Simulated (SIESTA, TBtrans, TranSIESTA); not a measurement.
# Green-function transport: 3 layers of V in Fe(100), on the host's in-plane sites, part 4 of 4

Aim: the magnetoresistance of 3 layers of V in Fe(100), on the host's in-plane sites. The current runs along the third cell vector; the first and last atoms are layers of the leads.

SIESTA 5.4.2, TranSIESTA 5.4.2 and TBtrans 5.4.2; LDA, numerical atomic orbitals (SZP), PseudoDojo norm-conserving files converted to PSML; Green functions with half-infinite leads (the session's first sound run).

So far, conductance (G₀): step 4 (T(E) at 0 V, case parallel) 0.447.

## Step 6: The junction at zero bias, case antiparallel

This step: LDA, numerical atomic orbitals (SZP), PseudoDojo norm-conserving files converted to PSML; open system by non-equilibrium Green functions (TranSIESTA 5.4.2).

System of this step: 3 layers of V in Fe(100), on the host's in-plane sites, antiparallel. The cell holds 20 atoms: 17 Fe and 3 V. Its edges and angles: a = 2.830 Å, b = 2.830 Å, c = 29.061 Å, α = 90.0°, β = 90.0°, γ = 90.0°. Regions: left electrode layer, 6 atoms (6 Fe); scattering region, 8 atoms (5 Fe and 3 V); right electrode layer, 6 atoms (6 Fe). The structure's axis is c.

Changed here: antiparallel.

Input file DEV.fdf:

```
SystemLabel DEV
NumberOfAtoms 20
NumberOfSpecies 2
%block ChemicalSpeciesLabel
  1 26 Fe
  2 23 V
%endblock ChemicalSpeciesLabel
LatticeConstant 1.0 Ang
%block LatticeVectors
  2.830000 0.000000 0.000000
  0.000000 2.830000 0.000000
  0.000000 0.000000 29.061474
%endblock LatticeVectors
AtomicCoordinatesFormat Ang
%block AtomicCoordinatesAndAtomicSpecies
  0.000000 0.000000 0.707500 1
  1.415000 1.415000 2.122500 1
  0.000000 0.000000 3.537500 1
  1.415000 1.415000 4.952500 1
  0.000000 0.000000 6.367500 1
  1.415000 1.415000 7.782500 1
  0.000000 0.000000 9.197500 1
  1.415000 1.415000 10.612500 1
  0.000000 0.000000 12.154412 2
  1.415000 1.415000 13.823237 2
  0.000000 0.000000 15.492062 2
  1.415000 1.415000 17.033974 1
  0.000000 0.000000 18.448974 1
  1.415000 1.415000 19.863974 1
  0.000000 0.000000 21.278974 1
  1.415000 1.415000 22.693974 1
  0.000000 0.000000 24.108974 1
  1.415000 1.415000 25.523974 1
  0.000000 0.000000 26.938974 1
  1.415000 1.415000 28.353974 1
%endblock AtomicCoordinatesAndAtomicSpecies
%block DM.InitSpin
  1 2.50
  2 2.50
  3 2.50
  4 2.50
  5 2.50
  6 2.50
  7 2.50
  8 2.50
  12 -2.50
  13 -2.50
  14 -2.50
  15 -2.50
  16 -2.50
  17 -2.50
  18 -2.50
  19 -2.50
  20 -2.50
%endblock DM.InitSpin
XC.Functional LDA
XC.Authors PW92
PAO.BasisSize SZP
PAO.EnergyShift 0.01 Ry
PAO.SplitNorm 0.15
Mesh.Cutoff 300 Ry
ElectronicTemperature 300 K
Spin polarized
MaxSCFIterations 200
SCF.MustConverge true
SCF.DM.Tolerance 0.002
SCF.H.Tolerance 0.03 eV
TS.SCF.DM.Tolerance 0.0001
TS.SCF.H.Tolerance 2.205e-04 Ry
SCF.Mixer.Method Pulay
SCF.Mixer.Weight 0.05
SCF.Mixer.History 10
WriteMullikenPop 1
%block kgrid.MonkhorstPack
  10 0 0 0.0
  0 10 0 0.0
  0 0 2 0.0
%endblock kgrid.MonkhorstPack
%block TS.Elecs
  Left
  Right
%endblock TS.Elecs
%block TS.Elec.Left
  HS ELEC.TSHS
  DM-init bulk
  chemical-potential Left
  semi-inf-direction -A3
  electrode-position 1
  bulk true
  Eta 0.0001 eV
  Out-of-core true
  tbt.Out-of-core false
%endblock TS.Elec.Left
%block TS.Elec.Right
  HS ELECR.TSHS
  DM-init bulk
  chemical-potential Right
  semi-inf-direction +A3
  electrode-position end -1
  bulk true
  Eta 0.0001 eV
  Out-of-core true
  tbt.Out-of-core false
%endblock TS.Elec.Right
%block TS.ChemPots
  Left
  Right
%endblock TS.ChemPots
%block TS.ChemPot.Left
  mu V/2
  contour.eq
    begin
      C-Left
      T-Left
    end
%endblock TS.ChemPot.Left
%block TS.Contour.C-Left
  part circle
  from -110.0 eV + V/2 to -10 kT + V/2
  points 40
  method g-legendre
%endblock TS.Contour.C-Left
%block TS.Contour.T-Left
  part tail
  from prev to inf
  points 10
  method g-fermi
%endblock TS.Contour.T-Left
%block TS.ChemPot.Right
  mu -V/2
  contour.eq
    begin
      C-Right
      T-Right
    end
%endblock TS.ChemPot.Right
%block TS.Contour.C-Right
  part circle
  from -110.0 eV - V/2 to -10 kT - V/2
  points 40
  method g-legendre
%endblock TS.Contour.C-Right
%block TS.Contour.T-Right
  part tail
  from prev to inf
  points 10
  method g-fermi
%endblock TS.Contour.T-Right
TS.Elecs.Neglect.Principal true
TS.Contours.Eq.Pole 2.5 eV
%block TS.Contours.nEq
  neq
%endblock TS.Contours.nEq
%block TS.Contour.nEq.neq
  part line
  from -|V|/2 - 5 kT to |V|/2 + 5 kT
  delta 0.02 eV
  method mid-rule
%endblock TS.Contour.nEq.neq
Diag.ParallelOverK true
SaveElectrostaticPotential true
DM.UseSaveDM true
SolutionMethod transiesta
TS.Voltage 0 eV
TS.SCF.dQ.Converge false
TS.Contours.nEq.Eta 0.005 eV
```

Started as:

```console
$ OMP_NUM_THREADS=1 mpirun -n 4 siesta DEV.fdf > antiparallel.scf0.out
```

The log of the run:

```text
[...]
initatomlists: Number of atoms, orbitals, and projectors:     20   260   360
siesta: k-grid: Number of k-points = 116
ts: Voltage                                         =    0.0000 Volts
Attempting to read DM, EDM from TSDE file... Failed...
Attempting to read DM from file... Failed...
InitMesh: MESH = 30 x 30 x 320 = 288000
[...]
iscf     Eharris(eV)        E_KS(eV)     FreeEng(eV)     dDmax    Ef(eV) dHmax(eV)
[...]
ts-scf:   24   -80388.828287   -80388.826165   -80388.826165  0.000285 -4.314522  0.002836
[...]
ts-scf:   26   -80388.824898   -80388.826542   -80388.826542  0.000097 -4.314522  0.003003
ts-q:   118.534    95.533     0.477    95.533     0.471  0.150E-01 -0.193E+01
ts-scf:   27   -80388.822663   -80388.824594   -80388.824594  0.000058 -4.314522  0.000698
[...]
SCF Convergence by DM+H criterion
max |DM_out - DM_in|         :     0.0000580504
max |H_out - H_in|      (eV) :     0.0006984865
     Q(TS) - Q(dev)          :     0.0150000103
SCF cycle converged after 27 iterations
Total charge                  [Q]  :    154.54251    156.47249    311.01500
Excess charge                [dQ]  :  1.50000E-02
siesta:         Total =  -63929.274817
siesta:         Fermi =      -4.314522
Job completed
```

Run time: 6.2 min. Hardware: 4 MPI ranks of Arm Neoverse V2, shared host; peak memory 0.96 GiB.

Numbers from this step:

```yaml
orbitals: 260
excess_charge_of_the_open_region: 0.015 e
```

Mulliken moment by atom:

| atom | Mulliken moment (μB) |
| --- | --- |
| Fe1 | 2.11 |
| Fe2 | 2.11 |
| Fe3 | 2.11 |
| Fe4 | 2.11 |
| Fe5 | 2.11 |
| Fe6 | 2.12 |
| Fe7 | 2.36 |
| Fe8 | 1.81 |
| V9 | -0.56 |
| V10 | 0.00 |
| V11 | 0.56 |
| Fe12 | -1.81 |
| Fe13 | -2.31 |
| Fe14 | -2.01 |
| Fe15 | -2.10 |
| Fe16 | -2.11 |
| Fe17 | -2.11 |
| Fe18 | -2.11 |
| Fe19 | -2.11 |
| Fe20 | -2.11 |

The open region is not held to a fixed charge; it ends 0.015 electron over neutrality, which is small.

## Step 7: Transmission at zero bias, case antiparallel

This step: LDA, numerical atomic orbitals (SZP), PseudoDojo norm-conserving files converted to PSML; open system by non-equilibrium Green functions (TBtrans 5.4.2).

Input file TBT.fdf:

```
TS.Voltage 0 eV
%block TBT.k
  18 0 0 0.0
  0 18 0 0.0
  0 0 1 0.0
%endblock TBT.k
%block TBT.Contour.line
  from -1.02 eV to 1.02 eV
  delta 0.04 eV
  method mid-rule
%endblock TBT.Contour.line
TBT.T.Bulk true
TBT.DOS.Gf true
TBT.T.Eig 0
TBT.Elecs.Eta 0.0001 eV
%include DEV.fdf
```

Started as:

```console
$ OMP_NUM_THREADS=1 mpirun -n 4 tbtrans TBT.fdf > antiparallel.tbt0.out
```

The log of the run:

```text
[set-up: chosen lines alone; mixer, timer, moment and ruler lines and repeats of a warning are left out throughout]
                           *  WELCOME TO TBtrans  *
reinit: Reading from file TBT.fdf
reinit: System Label: DEV
tbt: Number of transport k-points = 164
tbt: Electronic temperature (reference)             =  300.0000 K
tbt: No applied bias
tbt:           >> Electrodes <<
tbt: >> Left
tbt:   Chemical shift                               =    0.000000 eV
tbt:   Electronic temperature                       =  300.000000 K
[...]
Left principal cell is perfect!
 Right principal cell is perfect!
Region (8): [A]-device
  [ 7 -- 14 ]
  [ 1 -- 6 ]
  [ 7 -- 10 ]
  [ 15 -- 20 ]
  [ 11 -- 14 ]
Region (3): [TRI] device region
tbt: [memory] sum of electrode and sparse: 6.411 MB
tbt: Estimated file size of DEV.TBT_UP.nc: 8.401 MB
[...]
Currents (ensure entire Fermi function window):
Left -> Right, V [V] / I [A]:  0.00000     V /  0.00000     A
Left -> Right, V [V] / P [W]:  0.00000     V /  0.00000     W
[...]
tbt: Estimated file size of DEV.TBT_DN.nc: 8.401 MB
[...]
Currents (ensure entire Fermi function window):
Left -> Right, V [V] / I [A]:  0.00000     V /  0.00000     A
Left -> Right, V [V] / P [W]:  0.00000     V /  0.00000     W
```

Wall time 2.9 min (4 MPI ranks); peak memory 0.27 GiB.

Numbers from this step:

- transmission of spin up: 0.1831
- transmission of spin down: 0.1823
- conductance: 0.1926 G₀
- conductance per area: 1.86e14 S/m²

Each spin. Transmission against energy, zero at the Fermi level:

| energy (eV) | up | down |
| --- | --- | --- |
| -1.000 | 0.564 | 0.570 |
| -0.960 | 0.591 | 0.600 |
| -0.920 | 0.480 | 0.529 |
| -0.880 | 0.436 | 0.461 |
| -0.800 | 0.343 | 0.361 |
| -0.720 | 0.439 | 0.419 |
| -0.680 | 0.471 | 0.450 |
| -0.640 | 0.429 | 0.429 |
| -0.600 | 0.437 | 0.437 |
| -0.520 | 0.431 | 0.435 |
| -0.440 | 0.399 | 0.392 |
| -0.360 | 0.330 | 0.327 |
| -0.320 | 0.307 | 0.305 |
| -0.240 | 0.271 | 0.268 |
| -0.160 | 0.246 | 0.242 |
| -0.120 | 0.250 | 0.246 |
| -0.040 | 0.192 | 0.192 |
| 0.000 | 0.183 | 0.182 |
| 0.040 | 0.194 | 0.195 |
| 0.120 | 0.166 | 0.167 |
| 0.160 | 0.161 | 0.164 |
| 0.240 | 0.181 | 0.183 |
| 0.320 | 0.174 | 0.181 |
| 0.360 | 0.180 | 0.183 |
| 0.440 | 0.189 | 0.187 |
| 0.520 | 0.229 | 0.228 |
| 0.600 | 0.276 | 0.274 |
| 0.640 | 0.301 | 0.298 |
| 0.720 | 0.354 | 0.348 |
| 0.800 | 0.402 | 0.398 |
| 0.880 | 0.434 | 0.434 |
| 0.920 | 0.447 | 0.448 |
| 0.960 | 0.454 | 0.454 |
| 1.000 | 0.439 | 0.434 |

The conductance is 0.193 G0, 0.43 times that of the case parallel. Per area that is a resistance of 0.00537 Ω µm².

## Step 8: Magnetoresistance

This step: magnetoresistance from the two alignments (SIESTA post-processed).

The two alignments give the magnetoresistance, (G parallel − G antiparallel) / G antiparallel.

Numbers from this step:

* conductance, parallel: 0.4475 G₀
* conductance, antiparallel: 0.1926 G₀
* magnetoresistance: 132.4 %

## Step 9: Summary of results

```yaml
conductance_parallel: 0.447 G₀
conductance_antiparallel: 0.193 G₀
magnetoresistance: 132 %
```

**Reading.** Turning one lead's moments takes the conductance from 0.447 to 0.193 G0, a magnetoresistance of (0.4475 − 0.1926) / 0.1926 = 132 %. In the case parallel the junction passes 32 % of what the lead's channels allow. Its spin polarisation (up − down)/(up + down) at the Fermi level is 22 %, and it runs from 10 to 24 % within 0.08 eV. The geometry stands as built, unrelaxed; at zero bias the first case bears forces up to 0.85 eV/Å on atoms away from the electrode layers. In the case antiparallel T(E), summed over spins, doesn't run one way near the Fermi level; it lies from 0.37 to 0.46 within 0.08 eV. The transverse mesh and the energy step were not refined, so the conductance is not shown to be converged. TranSIESTA warns that the electrodes have fewer than the 20 k-points along the current that it recommends. The film keeps the host's in-plane lattice and layer stacking, a strained phase that need not be stable. Moments are collinear throughout. Of the session's 8 records, 1 is not shown: repeated electrode runs and relaxations, cycles of the same form as earlier ones, some side tests of settings, or summaries that rest on unsound runs.

[Logs are printed without paths, hosts, clocks, repeated set-up lines and the standing remarks that a program may print on its own settings, such as how far it seeks lower states.]

[Hosts, paths, dates, database ids (printed as entryN), source tags and the programs' standing remarks are cut or masked in the printed files.]

[The hand estimate by Mott's formula is printed only where it lies within 25 % of the full integral.]
